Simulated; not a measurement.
## The arsenene monolayer under a gate

Wanted: Fermi level and gate voltage of the arsenene monolayer as it is charged.

Calculated with an electronic-structure code; plane-wave DFT, PBE-D3(BJ), built-in PAW, in the first sound run; inputs show where later runs differ.

## Step 1: The structure

The cell holds 2 atoms: 2 As. Cell: a = 3.610 Å, b = 3.610 Å, c = 33.800 Å, α = 90.0°, β = 90.0°, γ = 120.0°. Vacuum lies along c.

## Step 2: Relaxation

The starting cell is a guess, so the in-plane lattice and the atoms are relaxed first, with the slab cut off from its images along the normal.

File input.yaml:

```yaml
crystal:
  lattice:
    - [3.61, 0.0, 0.0]
    - [-1.805, 3.1263517077, 0.0]
    - [0.0, 0.0, 33.799999999]
  atoms:
    - { symbol: As, position: [0.6666666667, 0.3333333333, 0.4792899408] }
    - { symbol: As, position: [0.3333333333, 0.6666666667, 0.5207100592] }
  periodic: [true, true, false]
kpoints:
  mp_grid: { grid: [12, 12, 1] }
hamiltonian:
  xc: pbe
  dispersion: d3bj
scf:
  occupations: { method: fermi_dirac, width: 0.05 }
  convergence: { dr2_threshold: 1.0e-09 }
relax:
  f_tol: 0.004
  max_steps: 90
  cell: {}
output:
  write_potential: true
  write_density: true
  volumetric_format: npy
```

Run with:

```sh
$ dft run input.yaml --threads 4 --pin off --max-ram 16384MiB --backend cpu --events-out ev --progress --plain --runs-dir out
```

Numbers of over 12 decimals in the logs are rounded to 6 here.

What it wrote:

```text
Warning: relax.cell: scf.convergence.dr2_threshold = 1e-9 eV is looser than the 1.53893505643e-10 eV advised for a relaxation that steers and ends on the stress (1e-10 eV for each atom of the cell: 2, times the square of relax.cell.stress_2d_tol = 0.05 N/m over 11.4 Å (the atoms' height at the walk's start and 5 Å past either face), 4.386e-2 GPa, over a crystal's default 0.05). What an SCF threshold leaves in a stress goes as its square root, and in the free energy as the threshold itself, and one threshold admits the most on a small cell: [figures from the program's tests cut] Set scf.convergence.dr2_threshold to 1.53893505643e-10 eV or tighter. [rest of the remark cut]
Engine: dft, aarch64-unknown-linux-gnu
Pseudopotentials: kind: paw
Pseudopotential: As, paw, valence charge 15, recommended cutoff 420 eV (normal), As.paw
Functional definition: PBE
  parameter kappa = 0.804
  parameter beta = 0.066725
  exchange = pbe_x(kappa = kappa, mu = beta*pi^2/3)
  correlation = pbe_c(beta = beta)
Crystal: 2 atoms, lattice volume = 381.471 Å³
Basis set: ecut = 420 eV, 7373 PW (Γ), exchange–correlation on 50×50×480 points (8 copies of the dense FFT grid, shifted against one another)
Bands: 19, of which v1, the nominal top of the filled ones, is band 15 counted from 1 (14 counted from 0)
Symmetry: 12 space group operations
Space group: P-3m1 (ITA 164), of the structure as read, at distance tolerance 7.3e-5 Å
k-points: 19 of 144
Non-local potential: As, projectors of the file, l = 0: 2, l = 1: 2, l = 2: 3, l = 3: 1
PAW form: soft (Blöchl's): semilocal exchange-correlation on the pseudo side does not see the compensation charge
PAW one-centre angular grid: As, 590 points (default); XC on 64 Gauss nodes
Initial density: superposition of atomic densities (neutral atoms: chi_scale 0, normalization atom), corrected by the library's trained network
Initial wavefunctions: pseudopotential atomic-orbital guess
Functional: x = pbe(κ = 0.804, μ = 0.219515), c = pbe(β = 0.066725)
SCF iter   1: F=—  HF=-9712.682693 eV  |F-HF|=—  |Δ(HF+E_count)|=         —  Δρ=5.97e-4  dr2=1.70e-3  ethr=1.77e-3  ⟨swp⟩=10.2  Hψ=2347  notcnv=0
preconditioner: auto → Resta (q_TF=auto, 1.786 Å⁻¹)  ε∞=1.4  [insulator: Δε(μ)=1.598 eV  Ē_g=9.371 eV  σ=0.050 eV  W_gap=1.00  n_scr=18 (ndim 8)  ℏωp=6.0 eV  f_vac=0.835  D(μ)=0.00/eV (n_scr^D=0)  ε∞_Penn≈1.4  vacuum switching on, ρ_ref=6.4e-3 e/Å³]
SCF iter   2: F=—  HF=-9712.682251 eV  |F-HF|=—  |Δ(HF+E_count)|=   4.42e-4  Δρ=3.15e-4  dr2=4.25e-4  ethr=5.66e-6  ⟨swp⟩=3.3  Hψ=968  notcnv=0
SCF iter   3: F=—  HF=-9712.682546 eV  |F-HF|=—  |Δ(HF+E_count)|=   2.95e-4  Δρ=8.88e-5  dr2=2.72e-5  ethr=1.42e-6  ⟨swp⟩=2.8  Hψ=760  notcnv=0
SCF iter   4: F=—  HF=-9712.682500 eV  |F-HF|=—  |Δ(HF+E_count)|=   4.64e-5  Δρ=3.67e-5  dr2=3.76e-6  ethr=9.08e-8  ⟨swp⟩=3.0  Hψ=746  notcnv=0
SCF iter   5: F=—  HF=-9712.682518 eV  |F-HF|=—  |Δ(HF+E_count)|=   1.80e-5  Δρ=7.38e-6  dr2=3.77e-7  ethr=1.25e-8  ⟨swp⟩=3.0  Hψ=749  notcnv=0
SCF iter   6: F=—  HF=-9712.682527 eV  |F-HF|=—  |Δ(HF+E_count)|=   9.56e-6  Δρ=2.60e-6  dr2=2.49e-8  ethr=1.26e-9  ⟨swp⟩=3.2  Hψ=554  notcnv=0
SCF iter   7: F=—  HF=-9712.682527 eV  |F-HF|=—  |Δ(HF+E_count)|=   1.73e-8  Δρ=7.75e-7  dr2=3.15e-9  ethr=8.30e-11  ⟨swp⟩=3.0  Hψ=730  notcnv=0
SCF iter   8: F=-9712.682527 eV  HF=-9712.682527 eV  |F-HF|=1.44e-10  |Δ(HF+E_count)|=   1.88e-9  Δρ=7.70e-8  dr2=2.55e-11  ethr=3.33e-12  ⟨swp⟩=10.8  Hψ=2410  notcnv=0
SCF 1 converged in 8 iterations: F = -9712.682527 eV  dr2 = 2.55e-11
  greatest PAW one-centre occupation: 0.999 electrons in one spin orbital (limit 2), on the As atom at site 1 (counted from 0), in its partial waves of l = 2
relax step   1: F+E_penalty+E_count = -9712.68252736 eV  Δ(F+E_penalty+E_count) = +0.000e0 eV  max|allowed force component| = 1.564e-1 eV/Å  Δτ_max = 0.0000 Å  P = -0.783 N/m  Ω = 381.471 Å³  fix = [c, alpha, beta]  reactions: c +0.000 N/m  (8 SCF iters, accepted)
Crystal: 2 atoms, lattice volume = 376.907 Å³
Basis set: ecut = 420 eV, 7247 PW (Γ), exchange–correlation on 50×50×480 points (8 copies of the dense FFT grid, shifted against one another)
Initial density: handed on by an earlier stage of this run
Initial wavefunctions: those handed on with the density
iter 1 solved again at ethr=1.14e-6 eV; its pass at ethr=3.10e-3 eV (dr2=3.42e-4 eV) is discarded
SCF iter   1: F=—  HF=-9712.687676 eV  |F-HF|=—  |Δ(HF+E_count)|=         —  Δρ=2.50e-4  dr2=2.37e-4  ethr=1.14e-6  ⟨swp⟩=3.2  Hψ=2336  notcnv=0
preconditioner: auto → Resta (q_TF=auto, 1.789 Å⁻¹)  ε∞=1.4  [insulator: Δε(μ)=1.614 eV  Ē_g=9.488 eV  σ=0.050 eV  W_gap=1.00  n_scr=18 (ndim 8)  ℏωp=6.0 eV  f_vac=0.832  D(μ)=0.00/eV (n_scr^D=0)  ε∞_Penn≈1.4  vacuum switching on, ρ_ref=6.5e-3 e/Å³]
SCF iter   2: F=—  HF=-9712.687643 eV  |F-HF|=—  |Δ(HF+E_count)|=   3.31e-5  Δρ=1.16e-4  dr2=4.34e-5  ethr=7.91e-7  ⟨swp⟩=2.9  Hψ=700  notcnv=0
SCF iter   3: F=—  HF=-9712.687659 eV  |F-HF|=—  |Δ(HF+E_count)|=   1.66e-5  Δρ=2.10e-5  dr2=1.42e-6  ethr=1.45e-7  ⟨swp⟩=3.0  Hψ=710  notcnv=0
SCF iter   4: F=—  HF=-9712.687668 eV  |F-HF|=—  |Δ(HF+E_count)|=   8.77e-6  Δρ=6.37e-6  dr2=9.27e-8  ethr=4.73e-9  ⟨swp⟩=3.0  Hψ=714  notcnv=0
SCF iter   5: F=—  HF=-9712.687668 eV  |F-HF|=—  |Δ(HF+E_count)|=   1.05e-7  Δρ=1.23e-6  dr2=5.90e-9  ethr=3.09e-10  ⟨swp⟩=3.0  Hψ=514  notcnv=0
SCF iter   6: F=-9712.687668 eV  HF=-9712.687668 eV  |F-HF|=4.60e-10  |Δ(HF+E_count)|=   4.30e-9  Δρ=2.59e-7  dr2=1.25e-10  ethr=3.33e-12  ⟨swp⟩=11.0  Hψ=2440  notcnv=0
SCF 2 converged in 6 iterations: F = -9712.687668 eV  dr2 = 1.25e-10
relax step   2: F+E_penalty+E_count = -9712.68766800 eV  Δ(F+E_penalty+E_count) = -5.141e-3 eV  max|allowed force component| = 5.178e-2 eV/Å  Δτ_max = 0.0053 Å  P = -0.277 N/m  Ω = 376.907 Å³  energy of the carried Pulay correction = +7.294e-5 eV  fix = [c, alpha, beta]  reactions: c -0.000 N/m  (6 SCF iters, accepted)
Crystal: 2 atoms, lattice volume = 371.348 Å³
Basis set: ecut = 420 eV, 7163 PW (Γ), exchange–correlation on 50×50×480 points (8 copies of the dense FFT grid, shifted against one another)
iter 1 solved again at ethr=2.49e-6 eV; its pass at ethr=3.10e-3 eV (dr2=7.48e-4 eV) is discarded
SCF iter   1: F=—  HF=-9712.688739 eV  |F-HF|=—  |Δ(HF+E_count)|=         —  Δρ=3.22e-4  dr2=8.12e-4  ethr=2.49e-6  ⟨swp⟩=2.8  Hψ=2355  notcnv=0
preconditioner: auto → Resta (q_TF=auto, 1.794 Å⁻¹)  ε∞=1.4  [insulator: Δε(μ)=1.504 eV  Ē_g=9.520 eV  σ=0.050 eV  W_gap=1.00  n_scr=18 (ndim 8)  ℏωp=6.1 eV  f_vac=0.831  D(μ)=0.00/eV (n_scr^D=0)  ε∞_Penn≈1.4  vacuum switching on, ρ_ref=6.6e-3 e/Å³]
SCF iter   2: F=—  HF=-9712.688459 eV  |F-HF|=—  |Δ(HF+E_count)|=   2.80e-4  Δρ=1.32e-4  dr2=3.65e-5  ethr=2.49e-6  ⟨swp⟩=2.4  Hψ=463  notcnv=0
SCF iter   3: F=—  HF=-9712.688470 eV  |F-HF|=—  |Δ(HF+E_count)|=   1.18e-5  Δρ=5.26e-5  dr2=4.39e-6  ethr=1.22e-7  ⟨swp⟩=3.3  Hψ=733  notcnv=0
SCF iter   4: F=—  HF=-9712.688469 eV  |F-HF|=—  |Δ(HF+E_count)|=   1.10e-6  Δρ=5.49e-6  dr2=1.01e-7  ethr=1.46e-8  ⟨swp⟩=2.9  Hψ=710  notcnv=0
SCF iter   5: F=—  HF=-9712.688480 eV  |F-HF|=—  |Δ(HF+E_count)|=   1.08e-5  Δρ=1.51e-6  dr2=7.65e-9  ethr=3.37e-10  ⟨swp⟩=3.0  Hψ=762  notcnv=0
SCF iter   6: F=-9712.688480 eV  HF=-9712.688480 eV  |F-HF|=2.31e-10  |Δ(HF+E_count)|=   4.46e-9  Δρ=2.59e-7  dr2=4.26e-10  ethr=3.33e-12  ⟨swp⟩=11.1  Hψ=2455  notcnv=0
SCF 3 converged in 6 iterations: F = -9712.688480 eV  dr2 = 4.26e-10
relax step   3: F+E_penalty+E_count = -9712.68848001 eV  Δ(F+E_penalty+E_count) = -8.120e-4 eV  max|allowed force component| = 7.125e-2 eV/Å  Δτ_max = 0.0084 Å  P = +0.111 N/m  Ω = 371.348 Å³  energy of the carried Pulay correction = +1.630e-4 eV  fix = [c, alpha, beta]  reactions: c +0.000 N/m  (6 SCF iters, accepted)
[...]
relax step   4: F+E_penalty+E_count = -9712.68891740 eV  Δ(F+E_penalty+E_count) = -4.374e-4 eV  max|allowed force component| = 1.756e-3 eV/Å  Δτ_max = 0.0040 Å  P = -0.000 N/m  Ω = 373.203 Å³  energy of the carried Pulay correction = +1.328e-4 eV  fix = [c, alpha, beta]  reactions: c -0.000 N/m  (6 SCF iters, accepted)
Basis set: ecut = 420 eV, 7199 PW (Γ), exchange–correlation on 48×48×480 points (8 copies of the dense FFT grid, shifted against one another)
Initial wavefunctions: pseudopotential atomic-orbital guess (no wavefunctions were taken with the density)
iter 1 solved again at ethr=2.03e-7 eV; its pass at ethr=3.10e-3 eV (dr2=6.08e-5 eV) is discarded
SCF iter   1: F=—  HF=-9712.688807 eV  |F-HF|=—  |Δ(HF+E_count)|=         —  Δρ=5.09e-6  dr2=2.95e-8  ethr=2.03e-7  ⟨swp⟩=5.6  Hψ=3795  notcnv=0
eigensolver tolerance schedule: the retry pair's looser diagonalisation over-reported the residual by 2061.60 of it (diagonalisation noise at 0.16 of the residual, at the tolerance the schedule requests for it); recorded, not acted on — ethr = c·dr2/N_el stays at c = 1.0e-1
preconditioner: auto → Resta (q_TF=auto, 1.792 Å⁻¹)  ε∞=1.4  [insulator: Δε(μ)=1.546 eV  Ē_g=9.509 eV  σ=0.050 eV  W_gap=1.00  n_scr=18 (ndim 8)  ℏωp=6.1 eV  f_vac=0.832  D(μ)=0.00/eV (n_scr^D=0)  ε∞_Penn≈1.4  vacuum switching on, ρ_ref=6.6e-3 e/Å³]
SCF iter   2: F=—  HF=-9712.688790 eV  |F-HF|=—  |Δ(HF+E_count)|=   1.79e-5  Δρ=3.03e-6  dr2=1.31e-8  ethr=9.83e-11  ⟨swp⟩=4.2  Hψ=978  notcnv=0
SCF iter   3: F=—  HF=-9712.688790 eV  |F-HF|=—  |Δ(HF+E_count)|=   7.07e-9  Δρ=1.04e-6  dr2=1.18e-9  ethr=4.38e-11  ⟨swp⟩=2.0  Hψ=455  notcnv=0
SCF iter   4: F=-9712.688790 eV  HF=-9712.688790 eV  |F-HF|=3.82e-11  |Δ(HF+E_count)|=   1.08e-9  Δρ=1.11e-7  dr2=1.90e-11  ethr=3.33e-12  ⟨swp⟩=14.7  Hψ=2709  notcnv=0
SCF 5 converged in 4 iterations: F = -9712.688790 eV  dr2 = 1.90e-11
relax step   5: F+E_penalty+E_count = -9712.68878959 eV  Δ(F+E_penalty+E_count) = +1.278e-4 eV  max|allowed force component| = 1.772e-3 eV/Å  Δτ_max = 0.0000 Å  P = -0.001 N/m  Ω = 373.203 Å³  fix = [c, alpha, beta]  reactions: c -0.000 N/m  stress off target by 8.78e-4 N/m on what of the cell is left free  SCF on the basis re-selected at this cell (its energy is not comparable with the rows above)  (4 SCF iters)
basis re-selected at this cell: Δ(F+E_penalty+E_count) = +1.278e-4 eV, ΔP = -0.001 N/m vs the last step (what re-selecting the basis moved, of the pressure what is left beyond the Pulay correction that the steps carried, after the strain that the cell walked since its last selection, with what the two solves' SCF thresholds leave and, on support functions, any second-order correction that the steps lacked; it is no measure of the basis error at this ecutwfc). The dense FFT grid was sized anew with the basis: this SCF ran on 24×24×240 points, the steps before it on 25×25×240, so part of this shift can come from that change (see relax.cell in the input reference). [rest of the remark cut]
SCF converged after 4 iterations
Free energy (F): -9712.688790 eV
Harris-Foulkes:  -9712.688790 eV  (|F-HF|=3.82e-11)
Internal energy: -9712.688790 eV  (E = F + TS)
E sigma→0 (E₀):  -9712.688790 eV
Entropy (-TS):   -0.000000 eV (-0.000 meV/atom)
Fermi energy:    -4.514720 eV
--- Per-component energies (eV) ---
  E_band       = -914.139537
  E_kinetic    = 204.361791
  E_local      = -58643.079323  (includes V_loc(G=0)·N_el)
  E_nonlocal   = -1341.444311
  E_hartree    = 29278.718439
  E_xc         = -157.818977
  E_vxc        = -157.443381  (∫ρ·V_xc dr)
  E_paw        = -3669.156186  (= ΣΔE_a)
  E_vpaw       = 466.028815  (= ΣTr[D̂ρ^β])
  E_aug_tail   = 0.000014  (compensation charges beyond the density's cutoff)
  E_ewald      = 24616.153409
  E_disp       = -0.423645  (pairwise vdW)
  E_smearing   = -0.000000  (= −TS)
  E_closure    = -0.000000  (closes the sum)
  Σ components = -9712.688790   (vs F -9712.688790, Δ=0.00e0)
--- Forces (eV/Å), atoms counted from 1 ---
  atom   1  As     0.00000000     0.00000000    -0.00177244
  atom   2  As    -0.00000000    -0.00000000     0.00177244
  max |Σ_I F_I| component: 6.51e-19 eV/Å
--- 2D stress c σ (N/m, compression-positive) ---
       -0.000878      -0.000000       0.000000
       -0.000000      -0.000878       0.000000
        0.000000       0.000000      -0.000000
  P = ½ c Tr σ = -0.0009 N/m
--- Band table (eV; the first three rows and the last of 19) ---
  k-point 0: bands = [... 11 lower, -12.5774, -5.9791, -5.2595, -5.2595, -3.2098, -1.7497, -1.7497, -0.5227]
  k-point 1: bands = [... 11 lower, -12.5581, -6.1718, -5.9307, -5.4740, -2.6147, -1.8495, -1.5343, -0.3813]
  k-point 2: bands = [... 11 lower, -12.5468, -7.5402, -5.9475, -5.8226, -3.0112, -1.1410, -1.1174, -0.0343]
  k-point 18: bands = [... 11 lower, -15.2955, -9.7746, -7.3712, -7.3712, -3.3913, -0.7383, -0.7383, 2.7801]
  the weakly bound empty levels are not read free of the cell's end (no_gap_told)
--- Relaxed structure (4 steps of the walk, 4 accepted, 1 SCFs on fresh bases) ---
  F+E_penalty+E_count = -9712.68878959 eV   max|allowed force component| = 1.772e-3 eV/Å   (the final SCF, on the basis selected at the relaxed cell)
  cell:  # Å, volume = 373.2033 Å³
    - [3.570665, 0.0, 0]
    - [-1.785332, 3.092286, 0]
    - [0, 0, 33.799999999]
  atoms:
    - { symbol: As, position: [0.666667, 0.333333, 0.479319] }
    - { symbol: As, position: [0.333333, 0.666667, 0.520681] }
```

The job ended after 11 s (4 threads of Arm Neoverse V1, shared host; peak memory 0.71 GiB).

The steps of the relaxation:

```csv
step,energy less that of the first step (eV),largest force component (eV/Å),volume (Å³)
1,0.0000,0.1564,381.47
2,-0.0051,0.0518,376.91
3,-0.0060,0.0713,371.35
4,-0.0064,0.0018,373.20
5*,-0.0063,0.0018,373.20
```

Relaxation steps marked * repeat the geometry before them on a plane-wave basis chosen anew for their cell, so energy and pressure can jump there.

Forces are held to the 12 operations that the run works with; a distortion that breaks them can't arise in this run.

```csv
cell as run,before,after,change
a (Å),3.610,3.571,-1.1 %
b (Å),3.610,3.571,-1.1 %
```

The relaxed structure:

```xyz
2
Lattice="3.5707 0.0000 0.0000 -1.7853 3.0923 0.0000 0.0000 0.0000 33.8000" Properties=species:S:1:pos:R:3
As    1.7853    1.0308   16.2010
As    0.0000    2.0615   17.5990
```

The lattice constant a goes from 3.610 to 3.571 Å.

(Part 1 of 4 ends here.)

[Logs are printed without paths, hosts, clocks, repeated set-up lines and the standing remarks that a program may print on its own settings, such as how far it seeks lower states.]

[Hosts, paths, dates, database ids (printed as entryN), source tags and the programs' standing remarks are cut or masked in the printed files.]

[Maps of the electrostatic potential energy from the program leave out the sawtooth potential of an applied field or a dipole correction, so their vacuum need not be flat; planar profiles and work functions include it.]
